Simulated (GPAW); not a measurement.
# 1T-MnCl2 monolayer in an electric field, part 2 of 2

Aim: the dipole that a field along the normal induces in 1T-MnCl2 monolayer.

GPAW 26.7.0; GPAW, PAW setups; layer in a repeated cell with vacuum, relaxation of atoms and in-plane cell (the session's first sound run).

So far, upper work function (eV): step 3 (plane waves, PBE) 5.40.

## Step 7: In a field

Contents of run.py:

```python
import json
import numpy as np
from ase import Atoms
from gpaw import GPAW, PW
from gpaw.external import ConstantElectricField

slab = Atoms(
    ['Cl', 'Mn', 'Cl'],
    positions=[
        [1.85663, 1.07193, 7.00000],
        [-0.00000, 0.00000, 8.38794],
        [0.00000, 2.14385, 9.77588]],
    cell=[[3.71326, 0.0, 0.0], [-1.85663, 3.21578, 0.0], [0.0, 0.0, 16.7759]],
    pbc=[True, True, False],
    magmoms=[0.0, 4.0, 0.0])

slab.calc = GPAW(mode=PW(400), xc='PBE', kpts={'size': (9, 9, 1), 'gamma': True},
                 occupations={'name': 'fermi-dirac', 'width': 0.05}, nbands='160%',
                 convergence={'density': 1e-05}, maxiter=200,
                 poissonsolver={'dipolelayer': 'xy'},
                 external=ConstantElectricField(0.05, [0, 0, 1]),
                 symmetry={'tolerance': 1e-3}, txt='slab.txt')
result = {}
energy = slab.get_potential_energy()
fermi = slab.calc.get_fermi_level()
v = slab.calc.get_electrostatic_potential().mean((0, 1)) - fermi
n = slab.calc.get_pseudo_density().mean((0, 1))
L = slab.cell[2, 2]
z = np.arange(len(v)) * L / len(v)
low, high = slab.positions[:, 2].min(), slab.positions[:, 2].max()
below, above = np.interp([low - 4.8, high + 4.8], z, v)
slopes = [np.interp(x, z, np.gradient(v, z)) for x in (low - 4.8, high + 4.8)]
eps = np.array([[slab.calc.get_eigenvalues(k, s) for k in range(len(slab.calc.get_ibz_k_points()))]
                for s in range(slab.calc.get_number_of_spins())]) - fermi
top, bottom = eps[eps < 0].max(), eps[eps > 0].min()
dipole = slab.get_dipole_moment()[2]
print(f'energy {energy:.4f} eV, Fermi level {fermi:.4f} eV, dipole {dipole:.5f} e A')
print(f'potential 4.8 A off the faces, from the Fermi level: lower {below:.4f} eV, upper {above:.4f} eV')
print(f'slope of the potential there: lower {slopes[0]:.5f}, upper {slopes[1]:.5f} eV/A')
print(f'nearest levels on the mesh: {top:.4f} and {bottom:.4f} eV')
print('magnetic moment', round(slab.get_magnetic_moment(), 3))
result.update(energy=energy, fermi=fermi, dipole=dipole, below=below, above=above, slopes=slopes, edges=[top, bottom],
              z=z.tolist(), v=v.tolist(), n=n.tolist(), positions=slab.positions.tolist(),
              forces=slab.get_forces(apply_constraint=False).tolist(), moments=slab.get_magnetic_moments().tolist())
json.dump(result, open('result.json', 'w'))
```

Run with:

```
$ OMP_NUM_THREADS=1 OPENBLAS_NUM_THREADS=1 python run.py
```

The job ended after 4.1 min (1 thread of Arm Neoverse V1, shared host; peak memory 0.34 GiB).

Table of electrostatic potential energy of an electron (without an applied field's), less the Fermi level, planar mean by z:

z (Å), electrostatic potential energy of an electron (without an applied field's), less the Fermi level, planar mean (eV) and a bar from the least value:
```
        0        5.4 ##############################
        1        5.5 ##############################
        2        5.5 ##############################
        3        5.5 ##############################
        4        5.5 ##############################
        5        5.5 ##############################
        6        4.2 ############################
        7      -13.0 
        8       -5.9 ###########
        9       -4.0 ###############
       10       -9.0 ######
       11        4.7 #############################
       12        5.3 ##############################
       13        5.3 ##############################
       14        5.3 ##############################
       15        5.3 ##############################
       16        5.3 ##############################
```

## Step 8: Field on

run.py, as its differences from that of step 7:

```diff
@@ -20,3 +20,3 @@
                  poissonsolver={'dipolelayer': 'xy'},
-                 external=ConstantElectricField(0.05, [0, 0, 1]),
+                 external=ConstantElectricField(0.1, [0, 0, 1]),
                  symmetry={'tolerance': 1e-3}, txt='slab.txt')
```

It took 3.9 min on 1 thread; peak memory 0.34 GiB.

The electrostatic potential energy of an electron (without an applied field's), less the Fermi level, planar mean by z:

z (Å), electrostatic potential energy of an electron (without an applied field's), less the Fermi level, planar mean (eV) and a bar from the least value:
```
      0.0        5.4 ##############################
      0.5        5.6 ##############################
      1.0        5.6 ##############################
      1.5        5.6 ##############################
      2.0        5.6 ##############################
      2.5        5.6 ##############################
      3.0        5.6 ##############################
      3.5        5.6 ##############################
      4.0        5.6 ##############################
      4.5        5.6 ##############################
      5.0        5.6 ##############################
      5.5        5.3 ##############################
      6.0        4.2 ############################
      6.5       -1.4 ###################
      7.0      -12.9 
      7.5       -4.9 #############
      8.0       -5.9 ###########
      8.5       -8.8 #######
      9.0       -4.0 ##############
      9.5       -9.2 ######
     10.0       -9.1 ######
     10.5        1.9 ########################
     11.0        4.6 ############################
     11.5        5.1 #############################
     12.0        5.2 #############################
     12.5        5.2 #############################
     13.0        5.2 #############################
     13.5        5.2 #############################
     14.0        5.2 #############################
     14.5        5.2 #############################
     15.0        5.2 #############################
     15.5        5.2 #############################
     16.0        5.2 #############################
     16.5        5.3 #############################
```

The dipole is now 0.0261 e Å, against -1.8e-4 in the run without a field.

## Step 9: Field on

run.py, as its differences from that of step 8:

```diff
@@ -20,3 +20,3 @@
                  poissonsolver={'dipolelayer': 'xy'},
-                 external=ConstantElectricField(0.1, [0, 0, 1]),
+                 external=ConstantElectricField(0.2, [0, 0, 1]),
                  symmetry={'tolerance': 1e-3}, txt='slab.txt')
```

The job ended after 3.9 min (1 thread; peak memory 0.34 GiB).

Electrostatic potential energy of an electron (without an applied field's), less the Fermi level, planar mean against z:

| z (Å) | electrostatic potential energy of an electron (without an applied field's), less the Fermi level, planar mean (eV) |
| --- | --- |
| 0.0 | 5.40 |
| 0.5 | 5.80 |
| 1.0 | 5.80 |
| 1.5 | 5.80 |
| 2.0 | 5.80 |
| 2.5 | 5.80 |
| 3.0 | 5.80 |
| 3.5 | 5.80 |
| 4.0 | 5.80 |
| 4.5 | 5.79 |
| 5.0 | 5.75 |
| 5.5 | 5.54 |
| 6.0 | 4.42 |
| 6.5 | -1.20 |
| 7.0 | -12.8 |
| 7.5 | -4.79 |
| 8.0 | -5.86 |
| 8.5 | -8.80 |
| 9.0 | -4.04 |
| 9.5 | -9.27 |
| 10.0 | -9.22 |
| 10.5 | 1.70 |
| 11.0 | 4.41 |
| 11.5 | 4.90 |
| 12.0 | 4.99 |
| 12.5 | 5.00 |
| 13.0 | 5.01 |
| 13.5 | 5.01 |
| 14.0 | 5.01 |
| 14.5 | 5.01 |
| 15.0 | 5.01 |
| 15.5 | 5.01 |
| 16.0 | 5.01 |
| 16.5 | 5.11 |

The dipole is now 0.0522 e Å, against -1.8e-4 in the run without a field.

## Step 10: In a field

run.py, as its differences from that of step 9:

```diff
@@ -20,3 +20,3 @@
                  poissonsolver={'dipolelayer': 'xy'},
-                 external=ConstantElectricField(0.2, [0, 0, 1]),
+                 external=ConstantElectricField(0.3, [0, 0, 1]),
                  symmetry={'tolerance': 1e-3}, txt='slab.txt')
```

The job ended after 3.9 min (1 thread; peak memory 0.34 GiB).

The dipole is now 0.0783 e Å, against -1.8e-4 in the run without a field.

## Step 11: The series

The members are put on one axis.

This step: induced dipole against applied field (GPAW 26.7.0).

Table of dipole along the normal by field:

| field (V/Å) | dipole along the normal (e·Å) |
| --- | --- |
| -0.200 | -0.0522 |
| -0.100 | -0.0261 |
| -0.050 | -0.0131 |
| 0.000 | -1.8e-4 |
| 0.050 | 0.0131 |
| 0.100 | 0.0261 |
| 0.200 | 0.0522 |
| 0.300 | 0.0783 |

## Step 12: A changed run

One more run, with changed settings.

This step: GPAW, PAW setups; slab in vacuum (GPAW 26.7.0).

run.py, as its differences from that of step 10:

```diff
@@ -4,3 +4,2 @@
 from gpaw import GPAW, PW
-from gpaw.external import ConstantElectricField
 
@@ -18,5 +17,4 @@
                  occupations={'name': 'fermi-dirac', 'width': 0.05}, nbands='160%',
-                 convergence={'density': 1e-05}, maxiter=200,
+                 convergence={'density': 1e-05}, maxiter=100,
                  poissonsolver={'dipolelayer': 'xy'},
-                 external=ConstantElectricField(0.3, [0, 0, 1]),
                  symmetry={'tolerance': 1e-3}, txt='slab.txt')
@@ -30,4 +28,4 @@
 low, high = slab.positions[:, 2].min(), slab.positions[:, 2].max()
-below, above = np.interp([low - 4.8, high + 4.8], z, v)
-slopes = [np.interp(x, z, np.gradient(v, z)) for x in (low - 4.8, high + 4.8)]
+below, above = np.interp([low - 1.0, high + 1.0], z, v)
+slopes = [np.interp(x, z, np.gradient(v, z)) for x in (low - 1.0, high + 1.0)]
 eps = np.array([[slab.calc.get_eigenvalues(k, s) for k in range(len(slab.calc.get_ibz_k_points()))]
@@ -37,3 +35,3 @@
 print(f'energy {energy:.4f} eV, Fermi level {fermi:.4f} eV, dipole {dipole:.5f} e A')
-print(f'potential 4.8 A off the faces, from the Fermi level: lower {below:.4f} eV, upper {above:.4f} eV')
+print(f'potential 1.0 A off the faces, from the Fermi level: lower {below:.4f} eV, upper {above:.4f} eV')
 print(f'slope of the potential there: lower {slopes[0]:.5f}, upper {slopes[1]:.5f} eV/A')
```

Elapsed: 62 s, on 1 thread; peak memory 0.23 GiB.

The run finished. A setting was moved off its sound value on purpose, so it serves as a test and not as the result.

The fault put into the input: the potential probed 1 A off the face (probe = 1.0).

## Step 13: Results

```
work function, both faces (Fermi level placed in the gap by the smearing)        : 5.40 eV
ionisation energy from the upper face (highest filled level on the mesh)         : 6.31 eV
electron affinity from the upper face (lowest empty Kohn-Sham level on the mesh) : 4.50 eV
dipole along the normal                                                          : -1.8e-4 e Å
induced dipole per field                                                         : 0.261 e Å per V/Å
out-of-plane polarisability per area, α/(ε0 A)                                   : 3.96 Å
```

What this shows: The field induces 0.261 e Å per V/Å, a polarisable thickness α/(ε0 A) of 3.96 Å beside 2.78 Å between the outermost nuclei. A perfect conductor would give the distance between its two image planes; a dielectric of thickness t gives t(1 - 1/ε). The levels nearest the Fermi level on the mesh lie 1.81 eV apart, so the slab is gapped there: the smearing puts the Fermi level inside the gap, and from either face the ionisation energy is the work function plus 0.90 eV. Both are Kohn-Sham levels on the mesh, and semilocal gaps are too small, so the affinity tends to come out too large and the ionisation energy too small. The induced dipole is linear in the field over this range. One magnetic start was tried; another order may lie lower. The layer's cell and atoms come from the relaxation; spin-orbit coupling and temperature are left out.

[Logs are printed without paths, hosts, clocks, repeated set-up lines and the standing remarks that a program may print on its own settings, such as how far it seeks lower states.]

[Hosts, paths, dates, database ids (printed as entryN), source tags and the programs' standing remarks are cut or masked in the printed files.]
